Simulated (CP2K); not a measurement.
Consider nitrate at its PBE geometry (Å).

```xyz
4

O     1.1342   -0.5865   -0.0921
N     0.0016   -0.0027    0.0001
O    -0.0601    1.2713    0.0001
O    -1.0757   -0.6822    0.0919
```

Method: CP2K XAS_TDP, all-electron GAPW, PBEh(45%), aug-cc-pVTZ, TDA, GW2X-corrected core level, no relativity.

Question: Predict the bright core excitations at the O K edge.

Leading lines: O1 530.12 eV and O3 530.08 eV. The leading line of an atom is its first one with 35 % of the strongest within 2.5 eV of its lowest line over the strength cut. Core ionisation energies at this level: O1 530.07 and O3 530.04 eV.

The first six lines of each atom computed with a strength over 0.0015:

```csv
atom,energy (eV),states,"strength, one atom",above the computed threshold
"O1 (bonded to N), 2 alike",530.12,1,0.0278,yes
,533.88,1,0.0095,yes
,534.01,1,0.0033,yes
,534.56,1,0.0054,yes
,535.05,1,0.0409,yes
,535.69,1,0.0030,yes
O3 (bonded to N),530.08,1,0.0279,yes
,533.86,1,0.0084,yes
,533.98,1,0.0032,yes
,534.54,1,0.0054,yes
,535.10,1,0.0405,yes
,535.67,1,0.0030,yes
```

Lines are vertical, at one geometry, with no vibrational structure. GW2X ionisation energies and lines can be off by 1 to 2 eV either way, and a good line position may hide errors that cancel. These values hold no scalar relativity, about 0.4 eV for O 1s. Rydberg lines, and the discretised continuum above threshold, depend on the basis and the box. The ion (charge -1) is isolated, with no counter-ion or solvent. In an isolated anion many lines lie above the ionisation threshold and are held only by the finite basis.

Measured cost: 22 s on 2 threads of Arm Neoverse V2, shared host (CP2K, core-level spectrum, PBEh(45%), all-electron, NO3, 4 atoms, charge -1, basis aug-cc-pVTZ).

[Banner, clock and machine lines of the logs are left out without a mark of their own.]

[Logs are printed without paths, hosts, clocks, repeated set-up lines and the standing remarks that a program may print on its own settings, such as how far it seeks lower states.]

[Hosts, paths, dates, database ids (printed as entryN), source tags and the programs' standing remarks are cut or masked in the printed files.]
